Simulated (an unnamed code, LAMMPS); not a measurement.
# Glassy 25SiO2-50B2O3-12MgO-12CaO (mol %) (60 atoms): a short ab initio trajectory, part 3 of 4

Aim: follow glassy 25SiO2-50B2O3-12MgO-12CaO (mol %) (60 atoms) for a short time with forces from DFT, then look at structure and electrons in the last frame.

unnamed code; Kohn-Sham DFT, PBE, PAW (set soft_2), plane waves.

The cell: 4 Si, 16 B, 2 Mg, 2 Ca and 36 O. The quench rate of 10 K/ps is many orders above laboratory rates. The network of bonds at the start is that of the classical potential that made the cell. Only the Γ point is sampled, in a cell whose shortest periodic width is 9 Å.

So far, density (g/cm³): step 5 (distances and neighbours late in the run) 2.38.

### 6. Single point at the last frame

The last frame is solved again with fuller output, to read the electronic structure of a thermally displaced geometry.

input.yaml

```yaml
crystal:
  lattice:
    - [8.84108, 0.0, 0.0]
    - [0.0, 8.84108, 0.0]
    - [0.0, 0.0, 8.84108]
  atoms:
    - { symbol: Si, position: [0.27352, 0.42133, 0.09069] }
    - { symbol: Si, position: [0.92517, 0.97321, 0.5887] }
    - { symbol: Si, position: [0.72587, 0.75233, 0.31086] }
    - { symbol: Si, position: [0.26621, 0.91611, 0.88216] }
    - { symbol: B, position: [0.52425, 0.34406, 0.90988] }
    - { symbol: B, position: [0.50297, 0.70237, 0.89098] }
    - { symbol: B, position: [0.66231, 0.42287, 0.67459] }
    - { symbol: B, position: [0.06491, 0.65132, 0.96096] }
    - { symbol: B, position: [0.13268, 0.15602, 0.07086] }
    - { symbol: B, position: [0.04936, 0.19084, 0.79744] }
    - { symbol: B, position: [0.9439, 0.65783, 0.53186] }
    - { symbol: B, position: [0.12395, 0.43709, 0.62598] }
    - { symbol: B, position: [0.61587, 0.94675, 0.54398] }
    - { symbol: B, position: [0.34236, 0.03977, 0.58488] }
    - { symbol: B, position: [0.07184, 0.00017, 0.31755] }
    - { symbol: B, position: [0.35218, 0.6146, 0.62256] }
    - { symbol: B, position: [0.78933, 0.62429, 0.84822] }
    - { symbol: B, position: [0.47105, 0.61855, 0.18067] }
    - { symbol: B, position: [0.29184, 0.77935, 0.35244] }
    - { symbol: B, position: [0.65138, 0.21787, 0.12903] }
    - { symbol: Mg, position: [0.74483, 0.43665, 0.35179] }
    - { symbol: Mg, position: [0.42704, 0.9616, 0.12538] }
    - { symbol: Ca, position: [0.42491, 0.32442, 0.42369] }
    - { symbol: Ca, position: [0.83137, 0.95867, 0.98214] }
    - { symbol: O, position: [0.19308, 0.27704, 0.16542] }
    - { symbol: O, position: [0.83691, 0.63939, 0.42111] }
    - { symbol: O, position: [0.44031, 0.85839, 0.92275] }
    - { symbol: O, position: [0.15255, 0.55038, 0.03954] }
    - { symbol: O, position: [0.03736, 0.21376, 0.95049] }
    - { symbol: O, position: [0.26029, 0.05374, 0.00451] }
    - { symbol: O, position: [0.04888, 0.06861, 0.17919] }
    - { symbol: O, position: [0.37273, 0.34166, 0.95125] }
    - { symbol: O, position: [0.55305, 0.35252, 0.75534] }
    - { symbol: O, position: [0.96684, 0.03587, 0.42821] }
    - { symbol: O, position: [0.96489, 0.79256, 0.60255] }
    - { symbol: O, position: [0.48347, 0.60426, 0.01414] }
    - { symbol: O, position: [0.81892, 0.82825, 0.18311] }
    - { symbol: O, position: [0.63969, 0.33125, 0.01279] }
    - { symbol: O, position: [0.61642, 0.07043, 0.0932] }
    - { symbol: O, position: [0.77033, 0.50914, 0.74741] }
    - { symbol: O, position: [0.25385, 0.97323, 0.70238] }
    - { symbol: O, position: [0.12165, 0.79418, 0.91189] }
    - { symbol: O, position: [0.28112, 0.47115, 0.61895] }
    - { symbol: O, position: [0.66128, 0.26177, 0.27492] }
    - { symbol: O, position: [0.63794, 0.4161, 0.52394] }
    - { symbol: O, position: [0.08466, 0.30524, 0.69486] }
    - { symbol: O, position: [0.74583, 0.98789, 0.61192] }
    - { symbol: O, position: [0.37302, 0.48626, 0.23079] }
    - { symbol: O, position: [0.62276, 0.60792, 0.25211] }
    - { symbol: O, position: [0.44548, 0.65242, 0.74048] }
    - { symbol: O, position: [0.62278, 0.85366, 0.42277] }
    - { symbol: O, position: [0.32247, 0.70203, 0.49129] }
    - { symbol: O, position: [0.01905, 0.52893, 0.56383] }
    - { symbol: O, position: [0.67644, 0.72704, 0.87866] }
    - { symbol: O, position: [0.29253, 0.11466, 0.4652] }
    - { symbol: O, position: [0.17978, 0.88256, 0.33459] }
    - { symbol: O, position: [0.91942, 0.61472, 0.92606] }
    - { symbol: O, position: [0.49095, 0.01246, 0.60445] }
    - { symbol: O, position: [0.97333, 0.06427, 0.74792] }
    - { symbol: O, position: [0.38539, 0.76504, 0.231] }
kpoints:
  mp_grid: { grid: [1, 1, 1] }
hamiltonian:
  xc: pbe
scf:
  occupations: { method: fixed }
output:
  forces: true
  stress: true
  populations: true
  dos:
    method: { smearing: { sigma: 0.1 } }
    de: 0.1
    projected: { site_lists: { B: [B], Ca: [Ca], Mg: [Mg], O: [O], Si: [Si] } }
  eigenvalues: true
  write_density: true
  write_potential: true
  volumetric_format: npy
```

Started as:

```console
$ dft run input.yaml --threads 4 --pin off --max-ram 8192MiB --backend cpu --events-out ev --progress --plain --runs-dir out
```

Numbers of over 12 decimals in the logs are rounded to 6 here.

The program printed:

```text
[...]
Crystal: 60 atoms, lattice volume = 691.060 Å³
Basis set: ecut = 420 eV, 13517 PW (Γ), exchange–correlation on 120×120×120 points (8 copies of the dense FFT grid, shifted against one another)
Bands: 220, of which v1, the nominal top of the filled ones, is band 160 counted from 1 (159 counted from 0)
Symmetry: 1 space group operations
[...]
k-points: 1
[...]
SCF iter   1: F=—  HF=-33002.291114 eV  |F-HF|=—  |Δ(HF+E_count)|=         —  Δρ=3.43e-3  dr2=7.37e-2  ethr=1.77e-3  ⟨swp⟩=6.0  Hψ=795  notcnv=0  defer=58
[...]
SCF iter   9: F=-33002.296137 eV  HF=-33002.296137 eV  |F-HF|=2.68e-8  |Δ(HF+E_count)|=   5.11e-8  Δρ=1.85e-6  dr2=2.53e-8  ethr=3.13e-11  ⟨swp⟩=22.0  Hψ=2466  notcnv=0
SCF 1 converged in 9 iterations: F = -33002.296137 eV  dr2 = 2.53e-8
[...]
SCF converged after 9 iterations
Free energy (F): -33002.296137 eV
[...]
Internal energy: -33002.296137 eV  (E = F + TS)
E sigma→0 (E₀):  -33002.296137 eV
Fermi energy:    3.531316 eV
[...]
--- Forces (eV/Å), atoms counted from 1 ---
  atom   1  Si     0.67873014    -0.42219607    -1.86304701
  atom   2  Si    -0.40754790    -0.55837469     1.85994119
  atom   3  Si     0.36409137    -0.48719268     0.08337302
  atom   4  Si    -0.17899028    -0.77111365    -2.37317990
  atom   5  B     -0.27730674     0.20661810    -0.17233558
  atom   6  B      1.08075170     0.64564269    -0.59851884
  atom   7  B     -0.66749020     0.99539437    -0.15485687
  atom   8  B      0.66680055     0.32053267    -0.23098871
  atom   9  B      0.31963966     0.17139839     1.17180645
  atom  10  B     -1.02879716     1.78686824    -0.51892928
  atom  11  B     -0.24791243     0.30410889    -0.05052272
  atom  12  B      1.35989147    -0.32448491     0.80293678
  atom  13  B     -0.44797602     0.80070944     0.26752108
  atom  14  B     -1.00350122    -0.64280979     0.14068999
[...]
atom  59  O     -0.05802162    -0.96320653    -0.90814079
  atom  60  O      1.31703228    -0.86416445    -1.16302035
  max |Σ_I F_I| component: 8.77e-5 eV/Å
--- Stress (GPa, compression-positive) ---
        2.219164       1.744108       0.199957
        1.744118       1.798650       1.142424
        0.199956       1.142425       0.081994
  P = ⅓ Tr σ = 1.3666 GPa (13.666 kbar)
--- Band table (eV) ---
[...]
--- Löwdin populations: 60 sites ---
  site symbol       q [e]
     0     Si      2.2498
     1     Si      2.2138
     2     Si      2.3213
[...]
59      O      6.5463
  spilling = 0.010091 (of n_electrons = 320.000000)
```

The job ended after 7.7 s (4 threads of Intel Xeon Platinum 8375C at 2.90GHz (Ice Lake), shared host; peak memory 0.84 GiB).

Numbers from this run:

| Property | Result |
| --- | --- |
| free energy | -33002.2961 eV |
| free energy per atom | -550.0383 eV/atom |
| SCF cycles | 9 |
| pressure | 1.367 GPa |
| r.m.s. force component | 0.7831 eV/Å |
| longest force | 2.534 eV/Å |
| Fermi energy | 3.531 eV |
| gap (highest filled to lowest empty level) | 4.121 eV |
| spilling of the projection | 0.01009 |

Neighbours are counted within 1.83 Å (O-B), 2.12 Å (O-Si), 2.93 Å (O-Ca), 2.58 Å (O-Mg), the cutoffs taken from the dynamics.

Length of the force by element and coordination:

```csv
element,coordination,atoms,mean length of the force (eV/Å),spread,least,most
B,all,16,1.36,0.630,0.386,2.53
B,3,13,1.38,0.696,0.386,2.53
B,4,3,1.27,0.0935,1.18,1.39
Ca,all,2,0.616,0.0818,0.534,0.698
Ca,5,1,0.698,0,0.698,0.698
Ca,6,1,0.534,0,0.534,0.534
Mg,all,2,1.35,0.0953,1.26,1.45
O,all,36,1.12,0.527,0.323,2.23
O,2,22,1.11,0.581,0.323,2.23
O,3,14,1.15,0.428,0.585,1.96
Si,all,4,1.78,0.704,0.614,2.50
```

Löwdin charges by element and coordination (they lack the spilled electrons, 0.054 e an atom on average):

```csv
element,coordination,atoms,mean charge (e),spread,least,most
B,all,16,0.619,0.038,0.535,0.669
B,3,13,0.626,0.0385,0.535,0.669
B,4,3,0.587,0.0074,0.576,0.593
Ca,all,2,1.80,0.003,1.79,1.80
Ca,5,1,1.79,0,1.79,1.79
Ca,6,1,1.80,0,1.80,1.80
Mg,all,2,1.68,0.0054,1.68,1.69
O,all,36,-0.570,0.159,-0.953,-0.356
O,2,22,-0.519,0.146,-0.953,-0.356
O,3,14,-0.651,0.143,-0.858,-0.448
Si,all,4,1.73,0.0449,1.68,1.79
```

Density of states as counts of states in windows of 1 eV (from the Fermi level), total and the larger projections:

| from (eV) | to (eV) | total | O p | B p | O s |
| --- | --- | --- | --- | --- | --- |
| -18 | -17 | 8.1 | 0.1 | 1.4 | 5.8 |
| -17 | -16 | 6.0 | 0.1 | 0.8 | 4.3 |
| -16 | -11 | 0.0 | 0.0 | 0.0 | 0.0 |
| -11 | -10 | 4.7 | 3.3 | 0.2 | 0.1 |
| -10 | -9 | 9.3 | 6.5 | 0.8 | 0.2 |
| -9 | -8 | 12.1 | 8.5 | 1.5 | 0.3 |
| -8 | -7 | 17.1 | 12.0 | 3.3 | 0.3 |
| -7 | -6 | 14.9 | 10.5 | 2.9 | 0.2 |
| -6 | -5 | 14.8 | 10.8 | 2.5 | 0.5 |
| -5 | -4 | 24.3 | 18.9 | 3.0 | 1.1 |
| -4 | -3 | 27.9 | 23.6 | 2.3 | 0.9 |
| -3 | -2 | 38.4 | 35.3 | 1.2 | 0.7 |
| -2 | -1 | 33.7 | 32.1 | 0.5 | 0.4 |
| -1 | 0 | 17.7 | 16.9 | 0.2 | 0.1 |
| 0 | 1 | 1.1 | 1.1 | 0.0 | 0.0 |
| 1 | 3 | 0.0 | 0.0 | 0.0 | 0.0 |
| 3 | 4 | 0.1 | 0.0 | 0.0 | 0.0 |
| 4 | 5 | 2.0 | 0.1 | 0.1 | 0.4 |

With fixed occupations the program's Fermi level is the highest filled level; weight inside the gap is the broadening of levels at its edges.

Between -26 and -18 eV lie 70 more states.

The stored curve holds about 300 of the 320 electrons; the rest, give or take the few that broadening carries across the Fermi level, lie in deeper levels below its range.

The levels nearest the highest filled one (over half full), pooled over k-points and spins:

```csv
level less the highest filled one (eV),occupation
-0.755,2
-0.661,2
-0.471,2
-0.331,2
-0.258,2
0,2
4.12,0
5.14,0
5.22,0
5.40,0
5.59,0
5.63,0
```

Electrostatic potential energy in the ac plane at fractional y = 0.959, with atoms of Si and B and Mg and Ca and O within 0.2 Å of it. With pseudopotentials it is smooth inside the atoms' cores, unlike the true potential.

Values in eV, 13 rows by 16 columns, each cell a mean:
```
  6   7   3 -11 -24  -9   3   7   9   9   7  -1 -31 -47 -30  -1
  7   7  -1 -28 -47 -23   2   8  10  10   8   4  -3 -10  -3   5
  8   8   5  -8 -19  -3   6  10  10  10   9   8   7   5   6   6
  5   8   7 -24 -40  -5   8   9  10   9   9   8   7   5   1   0
 -6   6   8  -7 -19  -3   3  -8 -10  -1  -2 -23 -28 -11 -34 -35
-12   5   9   8   3  -5   0  -9 -17 -37 -39 -23 -22 -15 -45 -46
  1   7   9   9   7   5   6   7   2 -21 -23   1   6   2  -9 -11
 -1   0   4   7   9   9   8   9   8   6   5   8   8   8   6  -3
-18 -35 -13  -2   8   8   7   7   8   9   9   9   9  10   9   4
 -6 -15   0   6   7   5   1   2   5   8  10  10  10  10  10   6
  7   7   8   8   6  -3 -29 -29  -3   7  10  10  10   9   9   9
  8   9   9   8   5  -7 -44 -43  -7   6   8   7   2  -2   2   6
  7   8   8   5   2   0  -6  -5   4   8   8   1 -26 -42 -25   0
```
Columns run along a (8.8 Å; values clipped at the 3rd and 97th percentile), rows up along c (8.8 Å). Atoms in or near the plane, at fractional coordinates: Si at (0.93, 0.59), B at (0.62, 0.54), Mg at (0.43, 0.13), Ca at (0.83, 0.98), O at (0.25, 0.70).

Valence density in the ac plane at fractional y = 0.959, with atoms of Si and B and Mg and Ca and O within 0.2 Å of it. It is the smooth field of the valence electrons, not physical close to the nuclei.

Values in e/Å³, 13 rows by 16 columns, each cell a mean:
```
 0  0  0  0  1  0  0  0  0  0  0  0  3  5  2  0
 0  0  0  0  0  0  0  0  0  0  0  0  0  1  0  0
 0  0  0  1  1  0  0  0  0  0  0  0  0  0  0  0
 0  0  0  3  5  1  0  0  0  0  0  0  0  0  0  0
 0  0  0  2  3  1  0  1  2  1  1  3  3  1  0  0
 0  0  0  0  0  0  1  2  2  1  1  3  3  1  0  0
 0  0  0  0  0  0  0  0  0  1  1  0  0  0  0  1
 1  0  0  0  0  0  0  0  0  0  0  0  0  0  0  1
 1  1  1  1  0  0  0  0  0  0  0  0  0  0  0  0
 0  0  1  0  0  0  0  0  0  0  0  0  0  0  0  0
 0  0  0  0  0  0  4  4  0  0  0  0  0  0  0  0
 0  0  0  0  0  0 11 11  1  0  0  0  0  0  0  0
 0  0  0  0  1  0  0  0  0  0  0  0  2  4  2  0
```
Columns run along a (8.8 Å), rows up along c (8.8 Å). Atoms in or near the plane, at fractional coordinates: Si at (0.93, 0.59), B at (0.62, 0.54), Mg at (0.43, 0.13), Ca at (0.83, 0.98), O at (0.25, 0.70).

Mean Löwdin charges: B +0.62, Ca +1.80, Mg +1.68, O -0.57, Si +1.73 e (they miss 1.0 % of the electrons, so they add up to more than the cell's charge).

A closer look about Mg22, one of the 2 Mg atoms: 12 atoms, nearest first, numbered in the order of the input, with positions taken from that point.

| atom | x | y | z | distance (Å) | bonds | Löwdin charge (e) | Fx | Fy | Fz (eV/Å) |
| --- | --- | --- | --- | --- | --- | --- | --- | --- | --- |
| Mg22 | 0.00 | 0.00 | 0.00 | 0.00 | 4 | 1.68 | 1.15 | 0.46 | 0.24 |
| O39 | 1.67 | 0.96 | -0.28 | 1.95 | 3 | -0.85 | 0.40 | 0.08 | -0.42 |
| O30 | -1.47 | 0.81 | -1.07 | 1.99 | 3 | -0.74 | -0.64 | 0.28 | 0.49 |
| O60 | -0.37 | -1.74 | 0.93 | 2.01 | 3 | -0.55 | 1.32 | -0.86 | -1.16 |
| O27 | 0.12 | -0.91 | -1.79 | 2.01 | 3 | -0.71 | -0.93 | -0.60 | -0.16 |
| Si4 | -1.42 | -0.40 | -2.15 | 2.61 | 4 | 1.69 | -0.18 | -0.77 | -2.37 |
| B19 | -1.20 | -1.61 | 2.01 | 2.84 | 3 | 0.62 | -0.07 | -0.56 | 2.47 |
| O56 | -2.19 | -0.70 | 1.85 | 2.95 | 2 | -0.40 | -1.21 | 0.18 | 0.04 |
| B20 | 1.98 | 2.27 | 0.03 | 3.01 | 3 | 0.54 | -2.01 | 0.22 | -0.13 |
| B18 | 0.39 | -3.03 | 0.49 | 3.10 | 4 | 0.59 | 0.18 | -0.61 | -0.99 |
| B9 | -2.60 | 1.72 | -0.48 | 3.16 | 4 | 0.58 | 0.32 | 0.17 | 1.17 |
| B6 | 0.67 | -2.29 | -2.07 | 3.16 | 4 | 0.59 | 1.08 | 0.65 | -0.60 |

The column of bonds counts only the pairs O-B within 1.83 Å, O-Si within 2.12 Å, O-Ca within 2.93 Å, O-Mg within 2.58 Å; other neighbours, such as metal atoms beside each other in a compound, aren't counted, and periodic images can show an atom twice.

### 7. A run with a doubtful setting

A doubtful change is made on purpose, to see how the program answers.

input.yaml, the sections that differ from step 6:

```yaml
scf:
  occupations: { method: fixed }
  convergence: { dr2_threshold: -1.0e-06 }
  max_iter: 75
output:
  forces: true
# crystal, kpoints, hamiltonian: as in step 6
```

The program printed:

```text
Error: invalid value for `scf.convergence.dr2_threshold`: must be finite and > 0; got -0.000001 eV
```

Elapsed: 0.03 s, on 4 threads; peak memory 0.039 GiB.

The input was rejected at the start.

The program's message: “Error: invalid value for `scf.convergence.dr2_threshold`: must be finite and > 0; got -0.000001 eV”

The fault in the input: a threshold that can't be met (scf.convergence.dr2_threshold = -1e-06). The fix is to take out scf.convergence.dr2_threshold.

(Continued in part 4 of 4.)

[Logs are printed without paths, hosts, clocks, repeated set-up lines and the standing remarks that a program may print on its own settings, such as how far it seeks lower states.]

[Hosts, paths, dates, database ids (printed as entryN), source tags and the programs' standing remarks are cut or masked in the printed files.]
